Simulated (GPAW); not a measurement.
# N K-edge XANES of wurtzite (AlN)₁₋ₓ(ScN)ₓ at x = 0.5, part 3 of 3

What does the N K edge look like in wurtzite (AlN)₁₋ₓ(ScN)ₓ at x = 0.5?

GPAW 26.7.0; X-ray absorption from dipole matrix elements to empty bands, plane-wave PAW PBE.

So far. Step 5 (Spectrum with XCH, N atom 2): Main maxima below 24 eV (height): 1.5 eV (1.41), 6.5 eV (1.99) and 21.5 eV (1.10). A K edge sees empty p states; the first features are N p mixed into the empty d states of the Sc neighbours, and the broad ones above probably into the cations' higher empty bands. Step 5 (Spectrum with XCH, N atom 2): The total-energy difference is 405.40 eV.

## 7. Spectrum with XCH, Al atom 3

The holes are 5.3 Å apart. The excited electron is kept in the cell, where it fills the lowest empty states and screens the hole. After the field has converged, empty bands are computed with the density fixed and the dipole matrix elements are summed.

The absorber has 1 N at 1.90 Å, 1 N at 1.92 Å, 1 N at 1.95 Å and 1 N at 1.96 Å (tetrahedral).

The input, xas.py:

```python
import numpy as np
from ase import Atoms
from ase.parallel import parprint, paropen
from gpaw import GPAW, PW, FermiDirac, Mixer, MixerDif, setup_paths
from gpaw.test import gen
setup_paths.insert(0, '.')
gen('Al', name='fch1s', xcname='PBE', corehole=(1, 0, 1), write_xml=True)
from gpaw.mpi import world
world.barrier()

atoms = Atoms('ScNAlNAlNScNAlNAlNScNScN',
    cell=[[6.602, 0, 0],
     [0, 5.7175, 0],
     [0, 0, 5.281]],
    scaled_positions=[[0.0093019, 0.0099646, 0.0028129],
     [0.0158124, 0.3547569, 0.1357525],
     [0.0054882, 0.3375787, 0.4990546],
     [0.003861, 0.0181311, 0.6012335],
     [0.2562156, 0.491856, 0.0017088],
     [0.2685005, 0.8153028, 0.0992098],
     [0.2560735, 0.8256659, 0.5038542],
     [0.2521039, 0.4767903, 0.6344016],
     [0.4948135, 0.0031904, 0.9982033],
     [0.4810835, 0.3149619, 0.1344991],
     [0.4938173, 0.3257794, 0.5018328],
     [0.4972429, 0.0188128, 0.6366815],
     [0.742877, 0.4946581, 0.0079445],
     [0.7376875, 0.8489715, 0.1006387],
     [0.745846, 0.8397317, 0.5030619],
     [0.7476151, 0.4801072, 0.5993334]],
    pbc=True)
atoms.calc = calc = GPAW(legacy_gpaw=True, mode=PW(500, force_complex_dtype=True), xc='PBE', setups={2: 'fch1s'},
    kpts={'size': (3, 3, 3), 'gamma': True}, occupations=FermiDirac(0.04),
    charge=-1, mixer=Mixer(0.1, 5, 50), maxiter=150,
    convergence={'density': 0.0001, 'eigenstates': 1e-6}, txt='scf.txt')
energy = atoms.get_potential_energy() + calc.get_reference_energy()
ef = calc.get_fermi_level()
out = dict(energy=energy, fermi=ef, forces=atoms.get_forces().tolist())
parprint(f'all-electron energy {energy:.4f} eV, Fermi level {ef:.4f} eV')
ev = np.array([[calc.get_eigenvalues(k, s) for k in range(len(calc.get_ibz_k_points()))] for s in range(calc.get_number_of_spins())])
out['homo'], out['lumo'], out['counts'] = ev[ev < ef].max(), ev[ev > ef].min(), sorted(set((ev < ef).sum((0, 2)).tolist()))
out['filled'] = (ev[:, 0] < ef).sum(1).tolist()

from ase.units import Ha
from gpaw.xas import dipole_matrix_elements
nb = int(calc.get_number_of_electrons() / 2) + 124
top, nb = nb, nb + 8 + nb // 12
nscf = calc.fixed_density(kpts={'size': (4, 4, 4), 'gamma': True}, nbands=nb,
    convergence={'bands': top, 'eigenstates': 5e-3}, maxiter=60, txt='nscf.txt')
cell = atoms.cell.array
ops = [cell.T @ U.T @ np.linalg.inv(cell.T) for U in nscf.wfs.kd.symmetry.op_scc]
filled = [48]  # bands filled in the ground state, by spin
E = np.arange(-6, 30, 0.1)
fwhm = np.interp(E, [4, 25], [0.9, 3.5])
Y, X, zero, highest = 0, 0, 1e9, 1e9
for spin in range(nscf.get_number_of_spins()):
    wfs = nscf.wfs
    mine = wfs.bd.get_slice()  # this rank's bands
    A = dipole_matrix_elements(wfs.setups[2])
    eps = np.zeros((wfs.kd.nibzkpts, nb))
    d = np.zeros((3, A.shape[1], wfs.kd.nibzkpts, nb), complex)
    for kpt in wfs.kpt_u:
        if kpt.s == spin and 2 in kpt.P_ani:
            eps[kpt.k, mine] = kpt.eps_n * Ha
            d[:, :, kpt.k, mine] = (kpt.weight * wfs.nspins / 2) ** 0.5 * np.inner(A, kpt.P_ani[2])
    world.sum(eps)
    world.sum(d)
    T = np.einsum('amkn,bmkn->abkn', d, d.conj()).real
    T = sum(np.einsum('ai,ijkn,bj->abkn', R, T, R) for R in ops) / len(ops)
    empty = np.ones_like(eps, bool) & (np.arange(nb) >= filled[spin])
    zero, highest = min(zero, eps[empty].min()), min(highest, eps[:, top - 1].min())
    lines = [(eps, T, empty)] if spin == 0 else lines + [(eps, T, empty)]
for eps, T, empty in lines:
    f = np.einsum('aakn->akn', T).reshape(3, -1)
    x = eps.ravel() - zero
    w = np.interp(x, E, fwhm) / 2.35482
    g = np.exp(-0.5 * ((E[:, None] - x) / w) ** 2) / (w * (2 * np.pi) ** 0.5)
    Y = Y + (f * empty.ravel()) @ g.T
    X = X + (f * ~empty.ravel()) @ g.T
out.update(E=E.round(2).tolist(), xas=Y.tolist(), xes=X.tolist(), zero=zero, valid=highest - zero, nk=len(eps), nb=nb)
for i in range(0, len(E), 10):
    parprint(f'{E[i]:7.2f}', *(f'{v:10.3e}' for v in Y[:, i]))
import json
with paropen('out.json', 'w') as f:
    json.dump(out, f)
```

The run is started by

```bash
> OMP_NUM_THREADS=1 mpirun -n 4 gpaw python xas.py
```

Numbers of over 12 decimals in the logs are rounded to 6 here.

Output:

```text
Input parameters:
  charge: -1
  convergence: {density: 0.0001,
                eigenstates: 1e-06}
  kpts: {gamma: True,
         size: (3, 3, 3)}
  maxiter: 150
  mixer: {backend: pulay,
          beta: 0.1,
          method: separate,
          nmaxold: 5,
          weight: 50}
  mode: {ecut: 500.0,
         force_complex_dtype: True,
         name: pw}
  occupations: {fixmagmom: False,
[...]
*p    :     0.565617
*d    :     0.000000
--------------------------------

Diagonalizing with gridspacing h=0.050

state   all-electron     PAW
-------------------------------
3s:      -0.681863    -0.682021
3p:      -0.434383    -0.434559
*d:                   -0.135907
*f:                   -0.021975
-------------------------------
all-electron energy -119969.8330 eV, Fermi level 8.8742 eV
[...]
28.00  4.537e-06  4.238e-06  4.242e-06
  29.00  4.221e-06  3.835e-06  3.890e-06
[key lines of the parts left out:]
Converged after 22 iterations.
Dipole moment: (-11.109155, -7.983478, -7.886529) |e|*Ang
Free energy:   -127.056099
Fermi level: 8.87422
```

Wall time 3.2 min (4 MPI ranks of Intel Xeon at 2.70GHz, shared host); peak memory 0.58 GiB.

The Al K spectrum, Al atom 3, excited-electron core hole (neutral cell) (energy from the bottom of the conduction band, which holds the excited electron; intensity scaled to a mean of 1 over the first 20 eV):

```
E (eV)  isotropic  ε ∥ x  ε ∥ y  ε ∥ z
  -2.0       0.00   0.00   0.00   0.00
  -1.4       0.00   0.00   0.00   0.00
  -0.8       0.00   0.00   0.00   0.00
  -0.2       0.05   0.03   0.06   0.07
   0.4       0.38   0.27   0.41   0.47
   1.0       0.74   0.58   0.87   0.78
   1.6       0.75   0.62   0.92   0.71
   2.2       0.68   0.64   0.67   0.74
   2.8       0.58   0.62   0.47   0.64
   3.4       0.65   0.48   0.75   0.72
   4.0       0.98   0.73   1.13   1.08
   4.6       1.41   1.20   1.54   1.50
   5.2       1.93   1.79   2.02   1.98
   5.8       2.03   1.82   2.03   2.25
   6.4       1.54   1.70   1.29   1.64
   7.0       1.37   2.00   0.93   1.19
   7.6       1.43   2.33   1.00   0.95
   8.2       1.36   2.17   1.20   0.72
   8.8       1.13   1.53   1.24   0.63
   9.4       0.96   0.97   1.16   0.76
  10.0       0.92   0.67   1.07   1.01
  10.6       0.90   0.56   0.98   1.15
  11.2       0.85   0.55   0.86   1.15
  11.8       0.80   0.61   0.72   1.06
  12.4       0.76   0.67   0.63   0.97
  13.0       0.74   0.70   0.62   0.92
  13.6       0.77   0.71   0.67   0.92
  14.2       0.83   0.77   0.77   0.94
  14.8       0.90   0.86   0.91   0.93
  15.4       0.98   0.96   1.05   0.93
  16.0       1.05   1.04   1.14   0.95
  16.6       1.09   1.10   1.17   0.98
  17.2       1.08   1.12   1.11   1.00
  17.8       1.02   1.07   1.01   0.97
  18.4       0.93   0.97   0.90   0.91
  19.0       0.83   0.84   0.81   0.84
  19.6       0.74   0.71   0.75   0.76
  20.2       0.67   0.60   0.71   0.70
  20.8       0.63   0.53   0.70   0.65
  21.4       0.60   0.49   0.70   0.61
  22.0       0.59   0.48   0.71   0.59
  22.6       0.59   0.49   0.70   0.57
  23.2       0.58   0.51   0.68   0.55
  23.8       0.58   0.54   0.66   0.54
  24.4       0.58   0.57   0.64   0.54
  25.0       0.59   0.60   0.61   0.55
  25.6       0.59   0.61   0.59   0.55
  26.2       0.58   0.61   0.57   0.56
  26.8       0.57   0.60   0.55   0.55
  27.4       0.55   0.57   0.53   0.53
  28.0       0.52   0.54   0.51   0.51
```

Main maxima below 24 eV (height): 1.2 eV (0.76), 5.6 eV (2.10), 7.7 eV (1.43) and 16.8 eV (1.09). A K edge sees empty p states on the absorber.

The total-energy difference is 1572.76 eV. One term is added: -13.99 eV, since the hole is spin-paired here and a spin-polarised one costs that much less in the free atom (computed apart). The photon energy is then 1558.77 eV. The tabulated edge of the element is 1559 eV. The functional leaves an error of a few eV in such absolute values.

## 8. Outcome

| Quantity | Value |
| --- | --- |
| absorber and edge | N K, atom 2 of the ground-state input (counted from 1) |
| surroundings | 1 Al at 1.91 Å, 1 Al at 1.92 Å, 1 Sc at 2.08 Å and 1 Sc at 2.09 Å (distorted tetrahedral) |
| highest intensity below 16 eV | 6.5 eV above the zero, height 1.99 |
| photon energy of the zero, with the added terms | 397.6 eV (raw 405.4 eV; uncertain by a few eV) |

**Reading.** The N K edge of atom 2, with 1 Al at 1.91 Å, 1 Al at 1.92 Å, 1 Sc at 2.08 Å and 1 Sc at 2.09 Å (distorted tetrahedral), has its highest intensity of the first 16 eV at 6.5 eV above the zero, near 404 eV in photon energy (uncertain by a few eV), 2.0 times the mean level of the first 20 eV (Gaussian full width 0.9 eV up to 4 eV, rising linearly to 3.5 eV at 25 eV). At the N K edge of atom 2 polarisation matters most near 1.4 eV, where the curves differ by 1.0 on this scale. The holes are only 5.3 Å apart, so the shape is probably not converged with cell size; no larger cell was run here. The mesh is coarse (0.30 Å⁻¹ between points), so small maxima may be mesh ripples.

[Banner, clock and machine lines of the logs are left out without a mark of their own.]

[Logs are printed without paths, hosts, clocks, repeated set-up lines and the standing remarks that a program may print on its own settings, such as how far it seeks lower states.]

[Hosts, paths, dates, database ids (printed as entryN), source tags and the programs' standing remarks are cut or masked in the printed files.]

[Lists of maxima count a maximum above −3 eV only where it reaches 4 % of the highest in the window and stands out from its surroundings by 2 % of it (1.5 % where it reaches 55 %); shoulders and weaker maxima are passed over, and of the rest the first, up to two pre-edge ones and the few strongest are named.]
